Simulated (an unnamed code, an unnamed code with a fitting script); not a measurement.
# Mesh, cutoff and frequencies in RPA: GaP (F-43m), part 3 of 4

Wanted: convergence and cost of the RPA correlation energy of GaP (F-43m).

unnamed code; EXX+RPA on LDA, plane waves, norm-conserving pseudopotentials.

So far. Step 17 (Long-wave term, 3×3×3 mesh, cutoffs to 160 eV, 195 …): Extrapolated from these cutoffs, the correlation energy is -16.55 eV per atom (fit error 0.18); such a limit moves with the range of cutoffs. Step 18 (Response cutoff, 3×3×3 mesh, cutoffs to 340 eV, 576 …): Extrapolated from these cutoffs, the correlation energy is -18.50 eV per atom (fit error 0.03); such a limit moves with the range of cutoffs.

In doubt: RPA on norm-conserving files with a d shell is listed as unsure, so the values of those runs are not to be relied on.

## (19) Response cutoff, 3×3×3 mesh, cutoffs to 340 eV, 605 empty bands, volume +5 %

Contents of input.yaml:

```yaml
crystal:
  lattice:
    - [0.0, 2.7699341714, 2.7699341714]
    - [2.7699341714, 0.0, 2.7699341714]
    - [2.7699341714, 2.7699341714, 0.0]
  atoms:
    - { symbol: Ga, position: [0.0, 0.0, 0.0] }
    - { symbol: P, position: [0.75, 0.75, 0.75] }
kpoints:
  mp_grid: { grid: [3, 3, 3] }
hamiltonian:
  xc: lda
  pseudopotentials: { kind: nc, xc_functional: pbe }
scf:
  occupations: { method: fixed }
  lower_state_search: "off"
  convergence: { dr2_threshold: 1.0e-09 }
output:
  rpa_energy:
    ecut_chi_ladder: [204, 238, 272, 306, 340]
    long_wavelength: optical_limit
    n_empty_bands: 605
basis:
  ecutwfc: 1088.45545
  xc_grid: 3
```

Command:

```console
$ dft run input.yaml --threads 8 --pin off --max-ram 18432MiB --backend cpu --events-out ev --progress --plain --runs-dir out
```

The program printed:

```text
[...]
Crystal: 2 atoms, lattice volume = 42.505 Å³
Basis set: ecut = 1088.45545 eV, 3479 PW (Γ), exchange–correlation on 135×135×135 points (27 copies of the dense FFT grid, shifted against one another)
Bands: 13, of which v1, the nominal top of the filled ones, is band 9 counted from 1 (8 counted from 0)
Symmetry: 24 space group operations
[...]
k-points: 4 of 27 (time reversal used)
[...]
E_c(E_cut→∞)            =       -37.002040 ± 0.063315 eV  (E_cut^-3/2 fit over 5 rungs)
[...]
( 0.0000,  0.0000,  0.3333)    0.65482     0.100633           0.099736   0.050115
    ( 0.0000,  0.3333,  0.3333)    0.75612     0.130829           0.129630   0.066776
    ( 0.0000,  0.3333, -0.3333)    1.06931     0.213396           0.210974   0.124606
  core–valence xc dropped  : E_EXX =     -1871.626868 eV   E_EXX+RPA =     -1908.628908 eV
  core–valence xc semilocal: E_EXX =     -2200.846768 eV   E_EXX+RPA =     -2237.848807 eV
[key lines of the parts left out:]
SCF converged after 8 iterations
Free energy (F): -2260.411855 eV
Fermi energy:    6.962909 eV
```

Wall time 51 s (8 threads of Arm Neoverse V2, shared host); peak memory 4.3 GiB.

Numbers from this step:

- exact exchange energy: -226.0196 eV
- RPA correlation energy: -37.00 eV

Extrapolated from these cutoffs, the correlation energy is -18.50 eV per atom (fit error 0.03); such a limit moves with the range of cutoffs.

## (20) Bands, 3×3×3 mesh, cutoffs to 160 eV, 449 empty bands

input.yaml, the sections that differ from step 19:

```yaml
crystal:
  lattice:
    - [0.0, 2.72525, 2.72525]
    - [2.72525, 0.0, 2.72525]
    - [2.72525, 2.72525, 0.0]
  atoms:
    - { symbol: Ga, position: [0.0, 0.0, 0.0] }
    - { symbol: P, position: [0.75, 0.75, 0.75] }
output:
  rpa_energy:
    ecut_chi_ladder: [96, 112, 128, 144, 160]
    long_wavelength: optical_limit
    n_empty_bands: 449
# kpoints, hamiltonian, scf, basis: as in step 19
```

The program printed:

```text
[...]
Crystal: 2 atoms, lattice volume = 40.481 Å³
Basis set: ecut = 1088.45545 eV, 3287 PW (Γ), exchange–correlation on 135×135×135 points (27 copies of the dense FFT grid, shifted against one another)
Bands: 13, of which v1, the nominal top of the filled ones, is band 9 counted from 1 (8 counted from 0)
Symmetry: 24 space group operations
[...]
k-points: 4 of 27 (time reversal used)
[...]
E_c(E_cut→∞)            =       -33.740282 ± 0.387890 eV  (E_cut^-3/2 fit over 5 rungs)
[...]
( 0.0000,  0.0000,  0.3333)    0.66555     0.101423           0.099977   0.050877
    ( 0.0000,  0.3333,  0.3333)    0.76851     0.131733           0.129801   0.067770
    ( 0.0000,  0.3333, -0.3333)    1.08684     0.215432           0.211539   0.126569
  core–valence xc dropped  : E_EXX =     -1871.724767 eV   E_EXX+RPA =     -1905.465049 eV
  core–valence xc semilocal: E_EXX =     -2200.938302 eV   E_EXX+RPA =     -2234.678583 eV
[key lines of the parts left out:]
SCF converged after 7 iterations
Free energy (F): -2260.447726 eV
Fermi energy:    7.590761 eV
```

It took 18 s on 8 threads; peak memory 2.7 GiB.

This step gave:

```
exact exchange energy  : -226.7960 eV
RPA correlation energy : -33.74 eV
```

Extrapolated from these cutoffs, the correlation energy is -16.87 eV per atom (fit error 0.19); such a limit moves with the range of cutoffs.

## (21) Bands, 3×3×3 mesh, cutoffs to 160 eV, 471 empty bands, volume +5 %

input.yaml, the sections that differ from step 20:

```yaml
crystal:
  lattice:
    - [0.0, 2.7699341714, 2.7699341714]
    - [2.7699341714, 0.0, 2.7699341714]
    - [2.7699341714, 2.7699341714, 0.0]
  atoms:
    - { symbol: Ga, position: [0.0, 0.0, 0.0] }
    - { symbol: P, position: [0.75, 0.75, 0.75] }
output:
  rpa_energy:
    ecut_chi_ladder: [96, 112, 128, 144, 160]
    long_wavelength: optical_limit
    n_empty_bands: 471
# kpoints, hamiltonian, scf, basis: as in step 20
```

The program printed:

```text
[...]
Crystal: 2 atoms, lattice volume = 42.505 Å³
Basis set: ecut = 1088.45545 eV, 3479 PW (Γ), exchange–correlation on 135×135×135 points (27 copies of the dense FFT grid, shifted against one another)
Bands: 13, of which v1, the nominal top of the filled ones, is band 9 counted from 1 (8 counted from 0)
Symmetry: 24 space group operations
[...]
k-points: 4 of 27 (time reversal used)
[...]
E_c(E_cut→∞)            =       -33.810508 ± 0.369402 eV  (E_cut^-3/2 fit over 5 rungs)
[...]
( 0.0000,  0.0000,  0.3333)    0.65482     0.100633           0.099243   0.050192
    ( 0.0000,  0.3333,  0.3333)    0.75612     0.130829           0.128972   0.066885
    ( 0.0000,  0.3333, -0.3333)    1.06931     0.213396           0.209656   0.124890
  core–valence xc dropped  : E_EXX =     -1871.626868 eV   E_EXX+RPA =     -1905.437376 eV
  core–valence xc semilocal: E_EXX =     -2200.846768 eV   E_EXX+RPA =     -2234.657275 eV
[key lines of the parts left out:]
SCF converged after 8 iterations
Free energy (F): -2260.411855 eV
Fermi energy:    6.962909 eV
```

It took 21 s on 8 threads; peak memory 2.9 GiB; 2.2 min of CPU time.

This step gave:

```
exact exchange energy  : -226.0196 eV
RPA correlation energy : -33.81 eV
```

Extrapolated from these cutoffs, the correlation energy is -16.91 eV per atom (fit error 0.18); such a limit moves with the range of cutoffs.

## (22) Wavefunction cutoff, 3×3×3 mesh, cutoffs to 160 eV, 186 empty bands

input.yaml, the sections that differ from step 21:

```yaml
crystal:
  lattice:
    - [0.0, 2.72525, 2.72525]
    - [2.72525, 0.0, 2.72525]
    - [2.72525, 2.72525, 0.0]
  atoms:
    - { symbol: Ga, position: [0.0, 0.0, 0.0] }
    - { symbol: P, position: [0.75, 0.75, 0.75] }
output:
  rpa_energy:
    ecut_chi_ladder: [96, 112, 128, 144, 160]
    long_wavelength: optical_limit
    n_empty_bands: 186
basis:
  ecutwfc: 762
  xc_grid: 3
# kpoints, hamiltonian, scf: as in step 21
```

The program printed:

```text
Warning: basis.ecutwfc = 762 eV is below the records' recommended 1088.45545 eV, and the density's cutoff is lower with it unless basis.ecutrho_ratio is high enough to keep the records' density cutoff: compare with a run at a higher cutoff
[...]
Crystal: 2 atoms, lattice volume = 40.481 Å³
Basis set: ecut = 762 eV, 1917 PW (Γ), exchange–correlation on 108×108×108 points (27 copies of the dense FFT grid, shifted against one another)
[...]
E_c(E_cut→∞)            =       -33.575972 ± 0.379365 eV  (E_cut^-3/2 fit over 5 rungs)
[...]
( 0.0000,  0.0000,  0.3333)    0.66555     0.101587           0.097091   0.051010
    ( 0.0000,  0.3333,  0.3333)    0.76851     0.131942           0.125955   0.067936
    ( 0.0000,  0.3333, -0.3333)    1.08684     0.215742           0.203771   0.126842
  core–valence xc dropped  : E_EXX =     -1870.816960 eV   E_EXX+RPA =     -1904.392932 eV
  core–valence xc semilocal: E_EXX =     -2199.083889 eV   E_EXX+RPA =     -2232.659861 eV
[key lines of the parts left out:]
SCF converged after 8 iterations
Free energy (F): -2258.688769 eV
Fermi energy:    7.599760 eV
```

Run time: 4.8 s. Hardware: 8 threads; peak memory 0.75 GiB; 26 s of CPU time.

This step gave:

| Quantity | Value |
| --- | --- |
| exact exchange energy | -226.6386 eV |
| RPA correlation energy | -33.58 eV |

Extrapolated from these cutoffs, the correlation energy is -16.79 eV per atom (fit error 0.19); such a limit moves with the range of cutoffs.

## (23) Wavefunction cutoff, 3×3×3 mesh, cutoffs to 160 eV, 195 empty bands, volume +5 %

input.yaml, the sections that differ from step 22:

```yaml
crystal:
  lattice:
    - [0.0, 2.7699341714, 2.7699341714]
    - [2.7699341714, 0.0, 2.7699341714]
    - [2.7699341714, 2.7699341714, 0.0]
  atoms:
    - { symbol: Ga, position: [0.0, 0.0, 0.0] }
    - { symbol: P, position: [0.75, 0.75, 0.75] }
output:
  rpa_energy:
    ecut_chi_ladder: [96, 112, 128, 144, 160]
    long_wavelength: optical_limit
    n_empty_bands: 195
# kpoints, hamiltonian, scf, basis: as in step 22
```

The program printed:

```text
[...]
Crystal: 2 atoms, lattice volume = 42.505 Å³
Basis set: ecut = 762 eV, 2085 PW (Γ), exchange–correlation on 108×108×108 points (27 copies of the dense FFT grid, shifted against one another)
Bands: 13, of which v1, the nominal top of the filled ones, is band 9 counted from 1 (8 counted from 0)
Symmetry: 24 space group operations
[...]
k-points: 4 of 27 (time reversal used)
[...]
E_c(E_cut→∞)            =       -33.649116 ± 0.361286 eV  (E_cut^-3/2 fit over 5 rungs)
[...]
( 0.0000,  0.0000,  0.3333)    0.65482     0.100791           0.096494   0.050319
    ( 0.0000,  0.3333,  0.3333)    0.75612     0.131030           0.125308   0.067043
    ( 0.0000,  0.3333, -0.3333)    1.06931     0.213693           0.202251   0.125149
  core–valence xc dropped  : E_EXX =     -1870.759056 eV   E_EXX+RPA =     -1904.408172 eV
  core–valence xc semilocal: E_EXX =     -2199.059017 eV   E_EXX+RPA =     -2232.708133 eV
[key lines of the parts left out:]
SCF converged after 8 iterations
Free energy (F): -2258.719493 eV
Fermi energy:    6.966555 eV
```

Elapsed: 5 s, on 8 threads; peak memory 0.79 GiB.

This step gave:

```yaml
exact_exchange_energy: -225.8693 eV
rpa_correlation_energy: -33.65 eV
```

Extrapolated from these cutoffs, the correlation energy is -16.82 eV per atom (fit error 0.18); such a limit moves with the range of cutoffs.

## (24) Pair-density box, 3×3×3 mesh, cutoffs to 160 eV, 186 empty bands

input.yaml, the sections that differ from step 23:

```yaml
crystal:
  lattice:
    - [0.0, 2.72525, 2.72525]
    - [2.72525, 0.0, 2.72525]
    - [2.72525, 2.72525, 0.0]
  atoms:
    - { symbol: Ga, position: [0.0, 0.0, 0.0] }
    - { symbol: P, position: [0.75, 0.75, 0.75] }
output:
  rpa_energy:
    ecut_chi_ladder: [96, 112, 128, 144, 160]
    long_wavelength: optical_limit
    n_empty_bands: 186
    ecutfock_ratio: 2
basis:
  ecutwfc: 1088.45545
  xc_grid: 3
# kpoints, hamiltonian, scf: as in step 23
```

The program printed:

```text
[...]
Crystal: 2 atoms, lattice volume = 40.481 Å³
Basis set: ecut = 1088.45545 eV, 3287 PW (Γ), exchange–correlation on 135×135×135 points (27 copies of the dense FFT grid, shifted against one another)
Bands: 13, of which v1, the nominal top of the filled ones, is band 9 counted from 1 (8 counted from 0)
Symmetry: 24 space group operations
[...]
k-points: 4 of 27 (time reversal used)
[...]
E_c(E_cut→∞)            =       -33.674915 ± 0.387024 eV  (E_cut^-3/2 fit over 5 rungs)
[...]
( 0.0000,  0.0000,  0.3333)    0.66555     0.101423           0.097040   0.050880
    ( 0.0000,  0.3333,  0.3333)    0.76851     0.131733           0.125884   0.067774
    ( 0.0000,  0.3333, -0.3333)    1.08684     0.215432           0.203689   0.126577
  core–valence xc dropped  : E_EXX =     -1871.724767 eV   E_EXX+RPA =     -1905.399682 eV
  core–valence xc semilocal: E_EXX =     -2200.938302 eV   E_EXX+RPA =     -2234.613216 eV
[key lines of the parts left out:]
SCF converged after 7 iterations
Free energy (F): -2260.447726 eV
Fermi energy:    7.590761 eV
```

Elapsed: 5.5 s, on 8 threads; peak memory 1 GiB; 34 s of CPU time.

Numbers from this step:

- exact exchange energy: -226.7960 eV
- RPA correlation energy: -33.67 eV

Extrapolated from these cutoffs, the correlation energy is -16.84 eV per atom (fit error 0.19); such a limit moves with the range of cutoffs.

## (25) Pair-density box, 3×3×3 mesh, cutoffs to 160 eV, 195 empty bands, volume +5 %

input.yaml, the sections that differ from step 24:

```yaml
crystal:
  lattice:
    - [0.0, 2.7699341714, 2.7699341714]
    - [2.7699341714, 0.0, 2.7699341714]
    - [2.7699341714, 2.7699341714, 0.0]
  atoms:
    - { symbol: Ga, position: [0.0, 0.0, 0.0] }
    - { symbol: P, position: [0.75, 0.75, 0.75] }
output:
  rpa_energy:
    ecut_chi_ladder: [96, 112, 128, 144, 160]
    long_wavelength: optical_limit
    n_empty_bands: 195
    ecutfock_ratio: 2
# kpoints, hamiltonian, scf, basis: as in step 24
```

The program printed:

```text
[...]
Crystal: 2 atoms, lattice volume = 42.505 Å³
Basis set: ecut = 1088.45545 eV, 3479 PW (Γ), exchange–correlation on 135×135×135 points (27 copies of the dense FFT grid, shifted against one another)
Bands: 13, of which v1, the nominal top of the filled ones, is band 9 counted from 1 (8 counted from 0)
Symmetry: 24 space group operations
[...]
k-points: 4 of 27 (time reversal used)
[...]
E_c(E_cut→∞)            =       -33.748061 ± 0.368533 eV  (E_cut^-3/2 fit over 5 rungs)
[...]
( 0.0000,  0.0000,  0.3333)    0.65482     0.100633           0.096446   0.050194
    ( 0.0000,  0.3333,  0.3333)    0.75612     0.130829           0.125241   0.066888
    ( 0.0000,  0.3333, -0.3333)    1.06931     0.213396           0.202176   0.124897
  core–valence xc dropped  : E_EXX =     -1871.626868 eV   E_EXX+RPA =     -1905.374929 eV
  core–valence xc semilocal: E_EXX =     -2200.846768 eV   E_EXX+RPA =     -2234.594829 eV
[key lines of the parts left out:]
SCF converged after 8 iterations
Free energy (F): -2260.411855 eV
Fermi energy:    6.962909 eV
```

Wall time 6.4 s (8 threads); peak memory 1 GiB.

This step gave:

```
exact exchange energy  : -226.0196 eV
RPA correlation energy : -33.75 eV
```

Extrapolated from these cutoffs, the correlation energy is -16.87 eV per atom (fit error 0.18); such a limit moves with the range of cutoffs.

## (26) k mesh, 5×5×5 mesh, cutoffs to 160 eV, 186 empty bands

input.yaml, the sections that differ from step 25:

```yaml
crystal:
  lattice:
    - [0.0, 2.72525, 2.72525]
    - [2.72525, 0.0, 2.72525]
    - [2.72525, 2.72525, 0.0]
  atoms:
    - { symbol: Ga, position: [0.0, 0.0, 0.0] }
    - { symbol: P, position: [0.75, 0.75, 0.75] }
kpoints:
  mp_grid: { grid: [5, 5, 5] }
output:
  rpa_energy:
    ecut_chi_ladder: [96, 112, 128, 144, 160]
    long_wavelength: optical_limit
    n_empty_bands: 186
# hamiltonian, scf, basis: as in step 25
```

The program printed:

```text
[...]
Crystal: 2 atoms, lattice volume = 40.481 Å³
Basis set: ecut = 1088.45545 eV, 3287 PW (Γ), exchange–correlation on 135×135×135 points (27 copies of the dense FFT grid, shifted against one another)
Bands: 13, of which v1, the nominal top of the filled ones, is band 9 counted from 1 (8 counted from 0)
Symmetry: 24 space group operations
[...]
k-points: 10 of 125 (time reversal used)
[...]
( 0.0000,  0.2000, -0.2000)    0.65211     0.103340           0.099115   0.049654
    ( 0.0000,  0.2000,  0.4000)    0.76466     0.132139           0.126325   0.067167
    ( 0.0000,  0.0000,  0.4000)    0.79866     0.135767           0.129421   0.071827
    ( 0.0000,  0.4000,  0.4000)    0.92222     0.174564           0.166093   0.095386
  core–valence xc dropped  : E_EXX =     -1872.000045 eV   E_EXX+RPA =     -1905.494936 eV
  core–valence xc semilocal: E_EXX =     -2201.200610 eV   E_EXX+RPA =     -2234.695501 eV
[key lines of the parts left out:]
SCF converged after 8 iterations
Free energy (F): -2260.944839 eV
Fermi energy:    7.483096 eV
```

Run time: 33 s. Hardware: 8 threads; peak memory 1.7 GiB.

Numbers from this step:

```yaml
exact_exchange_energy: -226.3290 eV
rpa_correlation_energy: -33.49 eV
```

Extrapolated from these cutoffs, the correlation energy is -16.75 eV per atom (fit error 0.19); such a limit moves with the range of cutoffs.

## (27) k mesh, 5×5×5 mesh, cutoffs to 160 eV, 195 empty bands, volume +5 %

input.yaml, the sections that differ from step 26:

```yaml
crystal:
  lattice:
    - [0.0, 2.7699341714, 2.7699341714]
    - [2.7699341714, 0.0, 2.7699341714]
    - [2.7699341714, 2.7699341714, 0.0]
  atoms:
    - { symbol: Ga, position: [0.0, 0.0, 0.0] }
    - { symbol: P, position: [0.75, 0.75, 0.75] }
output:
  rpa_energy:
    ecut_chi_ladder: [96, 112, 128, 144, 160]
    long_wavelength: optical_limit
    n_empty_bands: 195
# kpoints, hamiltonian, scf, basis: as in step 26
```

The program printed:

```text
[...]
Crystal: 2 atoms, lattice volume = 42.505 Å³
Basis set: ecut = 1088.45545 eV, 3479 PW (Γ), exchange–correlation on 135×135×135 points (27 copies of the dense FFT grid, shifted against one another)
Bands: 13, of which v1, the nominal top of the filled ones, is band 9 counted from 1 (8 counted from 0)
Symmetry: 24 space group operations
[...]
k-points: 10 of 125 (time reversal used)
[...]
( 0.0000,  0.2000, -0.2000)    0.64159     0.102630           0.098573   0.048977
    ( 0.0000,  0.2000,  0.4000)    0.75233     0.131162           0.125578   0.066277
    ( 0.0000,  0.0000,  0.4000)    0.78578     0.134566           0.128472   0.070863
    ( 0.0000,  0.4000,  0.4000)    0.90734     0.173195           0.165059   0.094139
  core–valence xc dropped  : E_EXX =     -1871.887923 eV   E_EXX+RPA =     -1905.355618 eV
  core–valence xc semilocal: E_EXX =     -2201.094745 eV   E_EXX+RPA =     -2234.562439 eV
[key lines of the parts left out:]
SCF converged after 8 iterations
Free energy (F): -2260.892832 eV
Fermi energy:    6.854914 eV
```

Run time: 35 s. Hardware: 8 threads; peak memory 1.8 GiB; 4 min of CPU time.

Numbers from this step:

| Quantity | Value |
| --- | --- |
| exact exchange energy | -225.5564 eV |
| RPA correlation energy | -33.47 eV |

Extrapolated from these cutoffs, the correlation energy is -16.73 eV per atom (fit error 0.19); such a limit moves with the range of cutoffs.

## (28) Wavefunction cutoff, 3×3×3 mesh, cutoffs to 160 eV, 186 empty bands

input.yaml, the sections that differ from step 27:

```yaml
crystal:
  lattice:
    - [0.0, 2.72525, 2.72525]
    - [2.72525, 0.0, 2.72525]
    - [2.72525, 2.72525, 0.0]
  atoms:
    - { symbol: Ga, position: [0.0, 0.0, 0.0] }
    - { symbol: P, position: [0.75, 0.75, 0.75] }
kpoints:
  mp_grid: { grid: [3, 3, 3] }
output:
  rpa_energy:
    ecut_chi_ladder: [96, 112, 128, 144, 160]
    long_wavelength: optical_limit
    n_empty_bands: 186
basis:
  ecutwfc: 1415
  xc_grid: 3
# hamiltonian, scf: as in step 27
```

The program printed:

```text
[...]
Crystal: 2 atoms, lattice volume = 40.481 Å³
Basis set: ecut = 1415 eV, 4909 PW (Γ), exchange–correlation on 144×144×144 points (27 copies of the dense FFT grid, shifted against one another)
Bands: 13, of which v1, the nominal top of the filled ones, is band 9 counted from 1 (8 counted from 0)
Symmetry: 24 space group operations
[...]
k-points: 4 of 27 (time reversal used)
[...]
E_c(E_cut→∞)            =       -33.686186 ± 0.387105 eV  (E_cut^-3/2 fit over 5 rungs)
[...]
( 0.0000,  0.0000,  0.3333)    0.66555     0.101423           0.097053   0.050877
    ( 0.0000,  0.3333,  0.3333)    0.76851     0.131733           0.125902   0.067770
    ( 0.0000,  0.3333, -0.3333)    1.08684     0.215432           0.203724   0.126570
  core–valence xc dropped  : E_EXX =     -1871.723106 eV   E_EXX+RPA =     -1905.409292 eV
  core–valence xc semilocal: E_EXX =     -2200.942603 eV   E_EXX+RPA =     -2234.628789 eV
[key lines of the parts left out:]
SCF converged after 7 iterations
Free energy (F): -2260.449112 eV
Fermi energy:    7.590668 eV
```

Elapsed: 7.3 s, on 8 threads; peak memory 1.2 GiB; 46 s of CPU time.

This step gave:

| Item | Value |
| --- | --- |
| exact exchange energy | -226.7925 eV |
| RPA correlation energy | -33.69 eV |

Extrapolated from these cutoffs, the correlation energy is -16.84 eV per atom (fit error 0.19); such a limit moves with the range of cutoffs.

[end of part 3 of 4]

[Paths, hosts, dates, memory and timing lines, banners, echoed tables and standing remarks are left out of the program output.]

[Logs are printed without paths, hosts, clocks, repeated set-up lines and the standing remarks that a program may print on its own settings, such as how far it seeks lower states.]

[Runs of the session that timed out or met a known fault of the program may be left out.]

[Hosts, paths, dates, database ids (printed as entryN), source tags and the programs' standing remarks are cut or masked in the printed files.]
